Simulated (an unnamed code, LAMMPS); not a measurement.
# Amorphous 35La2O3-65GeO2 (mol %) (96 atoms): where an added charge goes, part 2 of 4

Aim: add and remove one electron in amorphous 35La2O3-65GeO2 (mol %) (96 atoms), with atoms held and relaxed, and read trapping energy and localisation.

unnamed code; Kohn-Sham DFT, revPBE, PAW (set soft_1), plane waves.

The cell: 18 La, 17 Ge and 61 O. The quench rate of 50 K/ps is many orders above laboratory rates. The starting topology of bonds comes from the classical model. Only the Γ point is sampled, in a cell whose shortest periodic width is 12 Å. The levels lack spin–orbit coupling.

So far. Step 2 (Single point at the start): The r.m.s. force at the start is 0.71 eV/Å. Step 3 (Relaxation): The relaxation converged after 14 steps, 5.64 eV below its start, with a largest force component of 0.030 eV/Å.

**4. Single point at the relaxed geometry**

One more single point at the end of the walk gives the fuller output and checks the residual forces.

Input file input.yaml:

```yaml
crystal:
  lattice:
    - [11.52624, 0.0, 0.0]
    - [0.0, 11.52624, 0.0]
    - [0.0, 0.0, 11.52624]
  atoms:
    - { symbol: La, position: [0.13288, 0.3336, 0.31749] }
    - { symbol: La, position: [0.76518, 0.94655, 0.49124] }
    - { symbol: La, position: [0.21047, 0.62261, 0.66799] }
    - { symbol: La, position: [0.61303, 0.51985, 0.8906] }
    - { symbol: La, position: [0.0703, 0.6709, 0.3602] }
    - { symbol: La, position: [0.60279, 0.96166, 0.19113] }
    [... 84 atom lines left out ...]
    - { symbol: O, position: [0.1391, 0.45564, 0.51965] }
    - { symbol: O, position: [0.2545, 0.94099, 0.98389] }
    - { symbol: O, position: [0.3515, 0.6305, 0.82027] }
    - { symbol: O, position: [0.58812, 0.92821, 0.99132] }
    - { symbol: O, position: [0.27512, 0.62025, 0.3919] }
    - { symbol: O, position: [0.83746, 0.45352, 0.82656] }
kpoints:
  mp_grid: { grid: [1, 1, 1] }
hamiltonian:
  xc: revpbe
  pseudopotentials: { kind: paw, paw: { folder: soft_1 } }
scf:
  occupations: { method: fixed }
output:
  forces: true
  stress: true
  populations: true
  dos:
    method: { smearing: { sigma: 0.15 } }
    de: 0.1
    projected: { site_lists: { Ge: [Ge], La: [La], O: [O] } }
  eigenvalues: true
  write_density: true
  write_potential: true
  volumetric_format: npy
  elf: true
```

Started as:

```
$ dft run input.yaml --threads 4 --pin off --max-ram 8192MiB --backend cpu --events-out ev --progress --plain --runs-dir out
```

Numbers of over 12 decimals in the logs are rounded to 6 here.

Output:

```text
La: projections on atomic orbitals take those of the free atom [Kr 4d10] 4f0 5s2 5p6 5d1 6s2, of charge +0.00 (hamiltonian.pseudopotentials.projection_atoms); the dataset's partial waves leave at most 1.9e-5 of an orbital's norm unspanned inside its sphere
[...]
Crystal: 96 atoms, lattice volume = 1531.309 Å³
Basis set: ecut = 420 eV, 29855 PW (Γ), exchange–correlation on 160×160×160 points (8 copies of the dense FFT grid, shifted against one another)
Bands: 497, of which v1, the nominal top of the filled ones, is band 401 counted from 1 (400 counted from 0)
Symmetry: 1 space group operations
[...]
k-points: 1
[...]
SCF iter   1: F=—  HF=-220591.677810 eV  |F-HF|=—  |Δ(HF+E_count)|=         —  Δρ=4.41e-1  dr2=8.36e3  ethr=3.10e-3  ⟨swp⟩=4.0  Hψ=1659  notcnv=0  defer=78
[...]
SCF iter  24: F=-220490.331166 eV  HF=-220490.331166 eV  |F-HF|=2.07e-8  |Δ(HF+E_count)|=   9.99e-8  Δρ=1.22e-6  dr2=3.46e-8  ethr=1.25e-11  ⟨swp⟩=29.0  Hψ=6229  notcnv=0
SCF 1 converged in 24 iterations: F = -220490.331166 eV  dr2 = 3.46e-8
[...]
SCF converged after 24 iterations
Free energy (F): -220490.331166 eV
[...]
Internal energy: -220490.331166 eV  (E = F + TS)
E sigma→0 (E₀):  -220490.331166 eV
Fermi energy:    6.757065 eV
[...]
--- Forces (eV/Å), atoms counted from 1 ---
  atom   1  La     0.00650862     0.00342918    -0.00607411
  atom   2  La     0.00110359     0.00494699    -0.00017681
  atom   3  La     0.01107539     0.00881561     0.00092655
  atom   4  La     0.00106708     0.00575847    -0.00838192
  atom   5  La     0.00433147    -0.00185626    -0.00312232
  atom   6  La     0.00900787     0.00215635    -0.00717085
  atom   7  La     0.00203611     0.00196559     0.00593118
  atom   8  La     0.00783840    -0.00189622    -0.00409031
  atom   9  La    -0.00121157    -0.00453939    -0.00713012
  atom  10  La     0.00417940     0.00717035    -0.00093422
  atom  11  La    -0.02956146    -0.00131517    -0.00214599
  atom  12  La    -0.00209844     0.00759470     0.02328613
  atom  13  La    -0.00550051     0.00197910    -0.00835784
  atom  14  La     0.00190658     0.00102287     0.00355855
[...]
atom  95  O      0.00213681    -0.00516937     0.00055340
  atom  96  O      0.00042565     0.00620479    -0.00052505
  max |Σ_I F_I| component: 8.86e-5 eV/Å
--- Stress (GPa, compression-positive) ---
       -1.729078       0.477860       0.426424
        0.477860       0.403285       0.362977
        0.426424       0.362977       0.192007
  P = ⅓ Tr σ = -0.3779 GPa (-3.779 kbar)
--- Band table (eV) ---
[...]
--- Löwdin populations: 96 sites ---
  site symbol       q [e]
     0     La      9.8981
     1     La      9.9369
     2     La      9.8864
[...]
95      O      6.6818
  spilling = 0.004324 (of n_electrons = 802.000000)
```

The job ended after 65 s (4 threads of Intel Xeon Platinum 8488C (Sapphire Rapids), shared host; peak memory 2.5 GiB; 4 min of CPU time).

Read from the output:

| Property | Result |
| --- | --- |
| free energy | -220490.3312 eV |
| free energy per atom | -2296.7743 eV/atom |
| SCF cycles | 24 |
| pressure | -0.3779 GPa |
| r.m.s. force component | 0.00569 eV/Å |
| longest force | 0.02967 eV/Å |
| Fermi energy | 6.757 eV |
| gap (highest filled to lowest empty level) | 2.753 eV |
| spilling of the projection | 0.004324 |

Löwdin charges by element and coordination (they lack the spilled electrons, 0.036 e an atom on average):

| element | coordination | atoms | mean charge (e) | spread | least | most |
| --- | --- | --- | --- | --- | --- | --- |
| Ge | all | 17 | 1.40 | 0.0259 | 1.36 | 1.45 |
| Ge | 4 | 12 | 1.41 | 0.0276 | 1.36 | 1.45 |
| Ge | 5 | 5 | 1.39 | 0.014 | 1.37 | 1.41 |
| La | all | 18 | 1.06 | 0.0498 | 0.981 | 1.15 |
| La | 6 | 8 | 1.04 | 0.0556 | 0.981 | 1.15 |
| La | 7 | 7 | 1.07 | 0.0404 | 1.02 | 1.14 |
| La | 8 | 3 | 1.09 | 0.0333 | 1.04 | 1.11 |
| O | all | 61 | -0.646 | 0.053 | -0.715 | -0.473 |
| O | 2 | 7 | -0.682 | 0.0183 | -0.715 | -0.656 |
| O | 3 | 36 | -0.658 | 0.0442 | -0.707 | -0.473 |
| O | 4 | 18 | -0.609 | 0.0579 | -0.701 | -0.506 |

Density of states as counts of states in windows of 1 eV (from the Fermi level), total and the larger projections:

| from (eV) | to (eV) | total | O p | La d | La p |
| --- | --- | --- | --- | --- | --- |
| -14 | -13 | 73.5 | 3.1 | 0.4 | 64.5 |
| -13 | -12 | 16.7 | 0.4 | 0.3 | 11.5 |
| -12 | -11 | 4.4 | 0.1 | 0.1 | 2.8 |
| -11 | -9 | 0.0 | 0.0 | 0.0 | 0.0 |
| -9 | -8 | 9.5 | 4.7 | 0.1 | 0.1 |
| -8 | -7 | 8.9 | 4.6 | 0.1 | 0.1 |
| -7 | -6 | 12.0 | 6.3 | 0.2 | 0.1 |
| -6 | -5 | 10.6 | 6.9 | 0.2 | 0.1 |
| -5 | -4 | 29.5 | 20.9 | 1.2 | 0.2 |
| -4 | -3 | 42.5 | 32.0 | 2.2 | 0.4 |
| -3 | -2 | 63.4 | 52.7 | 5.0 | 0.5 |
| -2 | -1 | 109.3 | 94.6 | 8.0 | 1.3 |
| -1 | 0 | 78.6 | 69.7 | 3.2 | 1.5 |
| 0 | 1 | 1.7 | 1.5 | 0.0 | 0.0 |
| 1 | 2 | 0.0 | 0.0 | 0.0 | 0.0 |
| 2 | 3 | 2.0 | 0.4 | 0.1 | 0.0 |
| 3 | 4 | 10.4 | 1.6 | 0.7 | 0.0 |

With fixed occupations the program's Fermi level is the highest filled level; weight inside the gap is the broadening of levels at its edges.

Between -26 and -14 eV lie 305 more states.

The stored curve holds about 766 of the 802 electrons; the rest, give or take the few that broadening carries across the Fermi level, lie in deeper levels below its range.

The levels nearest the highest filled one (over half full), pooled over k-points and spins:

| level less the highest filled one (eV) | occupation |
| --- | --- |
| -0.234 | 2 |
| -0.192 | 2 |
| -0.15 | 2 |
| -0.107 | 2 |
| -0.0444 | 2 |
| 0 | 2 |
| 2.75 | 0 |
| 3.66 | 0 |
| 3.81 | 0 |
| 3.89 | 0 |
| 3.97 | 0 |
| 4.03 | 0 |

ELF in the ab plane at fractional z = 0.633, with atoms of La and Ge and O within 0.2 Å of it. It is the smooth field of the valence electrons, not physical close to the nuclei.

Ten even steps from '_' (0.01) to '@' (0.83), each cell a mean:
```
@@++..________..::--====::..__________________________::##@@@@@@
++::__________..----::::--::....________________________--**####
____________....::::::::--::..__________________....::..____....
__....______....::--==++++--..__..==****--____--**%%%%##--______
--++**==..______..==##@@@@##--..##@@@@@@@@--..**@@%%@@@@**::....
++##%%##::______..++@@@@@@@@====@@**--++@@##..##@@****%%**------
==**##++::::====::--##@@@@%%--==@@**--**@@%%..++@@@@%%##==::::--
::::::..==@@@@@@@@++::==++==..::##@@%%%%%%==__::++**++==::....::
::..__::%%@@****@@%%::__________..--==--::..______..::::--::::--
--..__::%%@@####@@%%::__....____..++%%%%%%##==________..::::::--
....____==%%@@@@##--::**##**::..--%%@@##%%@@##::__________......
________....----..::##@@@@%%++::--##%%##@@@@**..________________
______..::::..____==@@@@@@%%++::::--**####++::__________________
::....::----..____::##%%##++--..::..----::____--++==--..____..::
**==--::--::..______..::--::--::..::--::____++@@@@@@##==....::++
**++--::::----====::______..::::--====::__::%%@@####@@**::..--++
====--::::==%%@@@@%%==________..--====--..::##@@%%%%@@**::..::--
..::::::--##@@**%%@@**..________..::::::....--**####**--..____..
__......--%%@@##%%%%==....--==::______..::::::::......__________
________..++%%@@%%++::..--**%%##--____..--++****++::____________
..________..::::::..__..==##%%##==____..++%%%%%%@@%%--____..::::
++::____________________..==++++::____::##@@##**@@%%--__--**####
@@**..______________________....______..**@@@@@@@@**..::##@@%%@@
@@##::__________..::--::..______________--****++--..__--%%%%++%%
```
Columns run along a (11.5 Å), rows up along b (11.5 Å). Atoms in or near the plane, at fractional coordinates: La at (0.57, 0.74), Ge at (0.50, 0.42), O at (0.80, 0.77), O at (0.24, 0.25), O at (0.95, 0.01), O at (0.61, 0.54), O at (0.72, 0.10), O at (0.77, 0.33).

Valence density in the ab plane at fractional z = 0.633, with atoms of La and Ge and O within 0.2 Å of it. It is the smooth field of the valence electrons, not physical close to the nuclei.

Values in e/Å³, 13 rows by 16 columns, each cell a mean:
```
 0  0  0  0  1  1  0  0  0  0  0  0  0  0  1  1
 0  0  0  0  1  3  0  0  0  0  0  0  0  0  0  0
 0  0  0  0  0  1  1  0  1  1  1  0  3  3  0  0
 0  0  0  0  0  1  1  0  1  2  1  0  2  2  4  4
 0  0  1  2  1  0  0  0  0  1  0  0  0  0  4  4
 0  0  1  1  1  0  0  0  0  3  2  0  0  0  0  0
 0  0  0  0  0  1  1  1  2  2  1  0  0  0  0  0
 0  0  0  0  0  0  0  5 12  0  0  0  1  0  0  0
 1  2  1  0  0  0  0  0  1  0  0  2  5  1  0  0
 0  0  1  4  3  0  0  0  0  0  0  0  1  0  0  0
 0  0  0  1  1  0  0  0  0  0  0  1  0  0  0  0
 0  0  0  0  0  0  0  0  0  0  1  5  2  0  0  0
 1  0  0  0  0  0  0  0  0  0  0  1  0  0  2  4
```
Columns run along a (11.5 Å), rows up along b (11.5 Å). Atoms in or near the plane, at fractional coordinates: La at (0.57, 0.74), Ge at (0.50, 0.42), O at (0.80, 0.77), O at (0.24, 0.25), O at (0.95, 0.01), O at (0.61, 0.54), O at (0.72, 0.10), O at (0.77, 0.33).

Filled and empty levels are parted by 2.75 eV (at Γ alone); a semilocal functional tends to put such gaps too low. In a disordered cell it changes from sample to sample, and tail or defect levels can set it. Mean Löwdin charges: Ge +1.40, La +1.06, O -0.65 e (they miss 0.43 % of the electrons, so they add up to more than the cell's charge).

**5. An extra electron, atoms held**

The electron count changes by one with the atoms held: a vertical process, on a uniform background, with spin and a narrow Fermi–Dirac smearing. Its energy against the neutral cell hangs on the program's zero of potential.

Input file input.yaml:

```yaml
crystal:
  lattice:
    - [11.52624, 0.0, 0.0]
    - [0.0, 11.52624, 0.0]
    - [0.0, 0.0, 11.52624]
  atoms:
    [... the 96 atom lines of step 4 ...]
total_charge: -1
kpoints:
  mp_grid: { grid: [1, 1, 1] }
hamiltonian:
  xc: revpbe
  pseudopotentials: { kind: paw, paw: { folder: soft_1 } }
scf:
  occupations: { method: fermi_dirac, width: 0.01 }
  lower_state_search: "off"
output:
  forces: true
  stress: true
  populations: true
  dos:
    method: { smearing: { sigma: 0.15 } }
    de: 0.1
    projected: { site_lists: { Ge: [Ge], La: [La], O: [O] } }
  eigenvalues: true
  write_density: true
  write_potential: true
  volumetric_format: npy
magnetization:
  spin_polarized: true
  initial_magnetization: 1
```

Output:

```text
[...]
Crystal: 96 atoms, lattice volume = 1531.309 Å³
Basis set: ecut = 420 eV, 29855 PW (Γ), exchange–correlation on 160×160×160 points (8 copies of the dense FFT grid, shifted against one another)
Bands: 498, of which v1, the nominal top of the filled ones, is band 402 counted from 1 (401 counted from 0)
Symmetry: 1 space group operations
[...]
k-points: 1
[...]
Starting moments: Σ|m| = 1 μB on 96 of 96 sites
[...]
SCF iter   1: F=—  HF=-220591.952598 eV  |F-HF|=—  |Δ(HF+E_count)|=         —  Δρ=2.35e-1 (↑2.35e-1 ↓2.33e-1)  dr2=9.35e3  dr2_m=9.58e-2  M=1.000 μB ∫|m|=1.037 μB  β_m=1.00  ethr=3.10e-3  ⟨swp⟩=6.0  Hψ=3683  notcnv=0  defer=3
[...]
spin=Collinear: Kerker preconditioning applied to the charge; magnetization (m = ρ↑ − ρ↓) channel mixes plain (no charge-response kernel on spin).
SCF iter   2: F=—  HF=-220625.119585 eV  |F-HF|=—  |Δ(HF+E_count)|=         —  Δρ=7.57e-2 (↑7.57e-2 ↓7.55e-2)  dr2=3.65e2  dr2_m=2.30e-2  M=0.066 μB ∫|m|=0.202 μB  β_m=0.30  ethr=3.10e-3  ⟨swp⟩=6.0  Hψ=3692  notcnv=0  defer=110
[...]
spin=Collinear: Resta preconditioning applied to the charge; magnetization (m = ρ↑ − ρ↓) channel mixes plain (no charge-response kernel on spin).
SCF iter   3: F=—  HF=-220542.479055 eV  |F-HF|=—  |Δ(HF+E_count)|=    8.26e1  Δρ=4.55e-2 (↑4.55e-2 ↓4.52e-2)  dr2=1.44e2  dr2_m=1.12e-2  M=0.045 μB ∫|m|=0.134 μB  β_m=0.30  ethr=3.10e-3  ⟨swp⟩=8.0  Hψ=2830  notcnv=0  defer=96
SCF iter   4: F=—  HF=-220487.979524 eV  |F-HF|=—  |Δ(HF+E_count)|=    5.45e1  Δρ=2.00e-2 (↑2.00e-2 ↓1.96e-2)  dr2=2.17e1  dr2_m=5.18e-3  M=0.070 μB ∫|m|=0.110 μB  β_m=0.30  ethr=3.10e-3  ⟨swp⟩=11.0  Hψ=3682  notcnv=0  defer=74
[...]
SCF iter  26: F=—  HF=-220480.808621 eV  |F-HF|=—  |Δ(HF+E_count)|=   1.47e-4  Δρ=1.32e-4 (↑1.32e-4 ↓1.31e-4)  dr2=3.23e-7  dr2_m=2.41e-4  M=0.591 μB ∫|m|=0.654 μB  β_m=0.30  ethr=4.47e-12  ⟨swp⟩=7.0  Hψ=2798  notcnv=0  defer=180
[...]
spin-set hold released at iteration 26 (site moments' squared step at or under half its running peak, from the soft ceiling on): the magnetisation degrees of freedom join the quasi-Newton model from the next iteration; the mixer history was flushed
SCF iter  27: F=—  HF=-220480.808767 eV  |F-HF|=—  |Δ(HF+E_count)|=   1.46e-4  Δρ=1.30e-4 (↑1.30e-4 ↓1.28e-4)  dr2=5.18e-7  dr2_m=2.34e-4  M=0.624 μB ∫|m|=0.692 μB  β_m=0.04  ethr=4.47e-12  ⟨swp⟩=7.0  Hψ=2798  notcnv=0  defer=180
SCF iter  28: F=—  HF=-220480.809220 eV  |F-HF|=—  |Δ(HF+E_count)|=   4.53e-4  Δρ=1.09e-4 (↑1.09e-4 ↓1.07e-4)  dr2=9.44e-7  dr2_m=1.63e-4  M=0.721 μB ∫|m|=0.804 μB  β_m=0.11  ethr=4.47e-12  ⟨swp⟩=8.5  Hψ=3661  notcnv=0  defer=180
[...]
SCF iter  35: F=-220480.809712 eV  HF=-220480.809712 eV  |F-HF|=3.17e-9  |Δ(HF+E_count)|=   1.01e-7  Δρ=4.58e-7 (↑4.52e-7 ↓4.58e-7)  dr2=4.42e-10  dr2_m=2.81e-9  M=0.858 μB ∫|m|=0.976 μB  β_m=0.90  ethr=1.00e-12  ⟨swp⟩=5.5  Hψ=6210  notcnv=0
SCF iter  36: F=-220480.809712 eV  HF=-220480.809712 eV  |F-HF|=2.91e-10  |Δ(HF+E_count)|=   6.20e-9  Δρ=1.16e-7 (↑1.16e-7 ↓1.11e-7)  dr2=5.95e-10  dr2_m=2.90e-11  M=0.858 μB ∫|m|=0.977 μB  ethr=1.00e-12  ⟨swp⟩=6.0  Hψ=5955  notcnv=0
SCF 1 converged in 36 iterations: F = -220480.809712 eV  dr2 = 5.95e-10
[...]
SCF converged after 36 iterations
Magnetization: 0.8583 μB (401.9291 up, 401.0709 down)
Absolute magnetization: 0.9365 μB (∫|ρ↑−ρ↓|, with the PAW one-centre terms)
[...]
Per-site moments (μB) at R_I (Å): [(0.00139729, 0.965454), (0.00266892, 0.933497), (0.0011207, 0.987544), (0.00163981, 0.974396), (0.00147792, 0.973955), [...]
Free energy (F): -220480.809712 eV
[...]
Internal energy: -220480.804595 eV  (E = F + TS)
E sigma→0 (E₀):  -220480.807154 eV
Entropy (-TS):   -0.005117 eV (-0.053 meV/atom)
Fermi energy:    9.560320 eV
[...]
Σ components = -220480.809712   (vs F -220480.809712, Δ=0.00e0)
--- Forces (eV/Å), atoms counted from 1 ---
  atom   1  La    -0.03323701    -0.02170616    -0.02628670
  atom   2  La     0.03661671     0.05993902     0.07271130
  atom   3  La    -0.07694154    -0.04602793     0.14508269
  atom   4  La     0.04379051    -0.06977206    -0.04797964
[...]
atom  96  O     -0.25432564     0.15299638     0.11315687
  max |Σ_I F_I| component: 9.36e-6 eV/Å
--- Stress (GPa, compression-positive) ---
       -1.440481       0.458496       0.475558
        0.458496       0.600342       0.288489
        0.475558       0.288489       0.443092
  P = ⅓ Tr σ = -0.1323 GPa (-1.323 kbar)
--- Band table (eV) ---
[...]
--- Löwdin populations: 96 sites ---
  site symbol       q [e]    m [muB]
     0     La      9.9262     0.0192
     1     La      9.9645     0.0194
     2     La      9.9127     0.0143
[...]
95      O      6.6914     0.0177
  spilling = 0.004337 (of n_electrons = 803.000000)
```

Run time: 2.4 min. Hardware: 4 threads; peak memory 4.1 GiB.

An extra electron, atoms held: the energy stands 9.52 eV above that of the reference, with a moment of 0.86 μB.

The levels nearest the highest filled one (over half full), pooled over k-points and spins:

| level less the highest filled one (eV) | occupation |
| --- | --- |
| -2.85 | 1 |
| -2.78 | 1 |
| -2.77 | 1 |
| 0 | 0.929 |
| 0.0515 | 0.071 |
| 0.937 | 0 |
| 0.982 | 0 |
| 1.08 | 0 |

Spin density in the ab plane at fractional z = 0.633, with atoms of La and Ge and O within 0.2 Å of it.

Ten even steps from '_' (-0.27 × 1e-2 e/Å³) to '@' (3.09 × 1e-2 e/Å³), each cell a mean:
```
________________________..____________............______________
______________............__________..............______________
______________............__________..............______________
________________....__________________............______________
______________________....______________........____....____..__
____________________..::..________......__________..++::__......
..____________________..____________....__________....__........
..____________________________..______________________....____::
....__________________________..____________________............
..__________..______________________________________............
____________________________________....________________________
____________________________________....________________________
______________________________..________________________________
______....__________________..______..______________........____
____..........____________......__....________________......____
____..::::....__________..........______________==++..__......__
__..::::::..__..________........______________..@@@@::__......__
....::::..__--##::____________________........__....____........
..........__::==..__________________..........__________........
__....______________..______________......________________....__
__________________....______________________::--..______________
____________________________________________..::________________
__________________________________________________________..--..
________________________________________........________..--**::
```
Columns run along a (11.5 Å), rows up along b (11.5 Å). Atoms in or near the plane, at fractional coordinates: La at (0.57, 0.74), Ge at (0.50, 0.42), O at (0.80, 0.77), O at (0.24, 0.25), O at (0.95, 0.01), O at (0.61, 0.54), O at (0.72, 0.10), O at (0.77, 0.33).

(Continued in part 3 of 4.)

[Logs are printed without paths, hosts, clocks, repeated set-up lines and the standing remarks that a program may print on its own settings, such as how far it seeks lower states.]

[Hosts, paths, dates, database ids (printed as entryN), source tags and the programs' standing remarks are cut or masked in the printed files.]
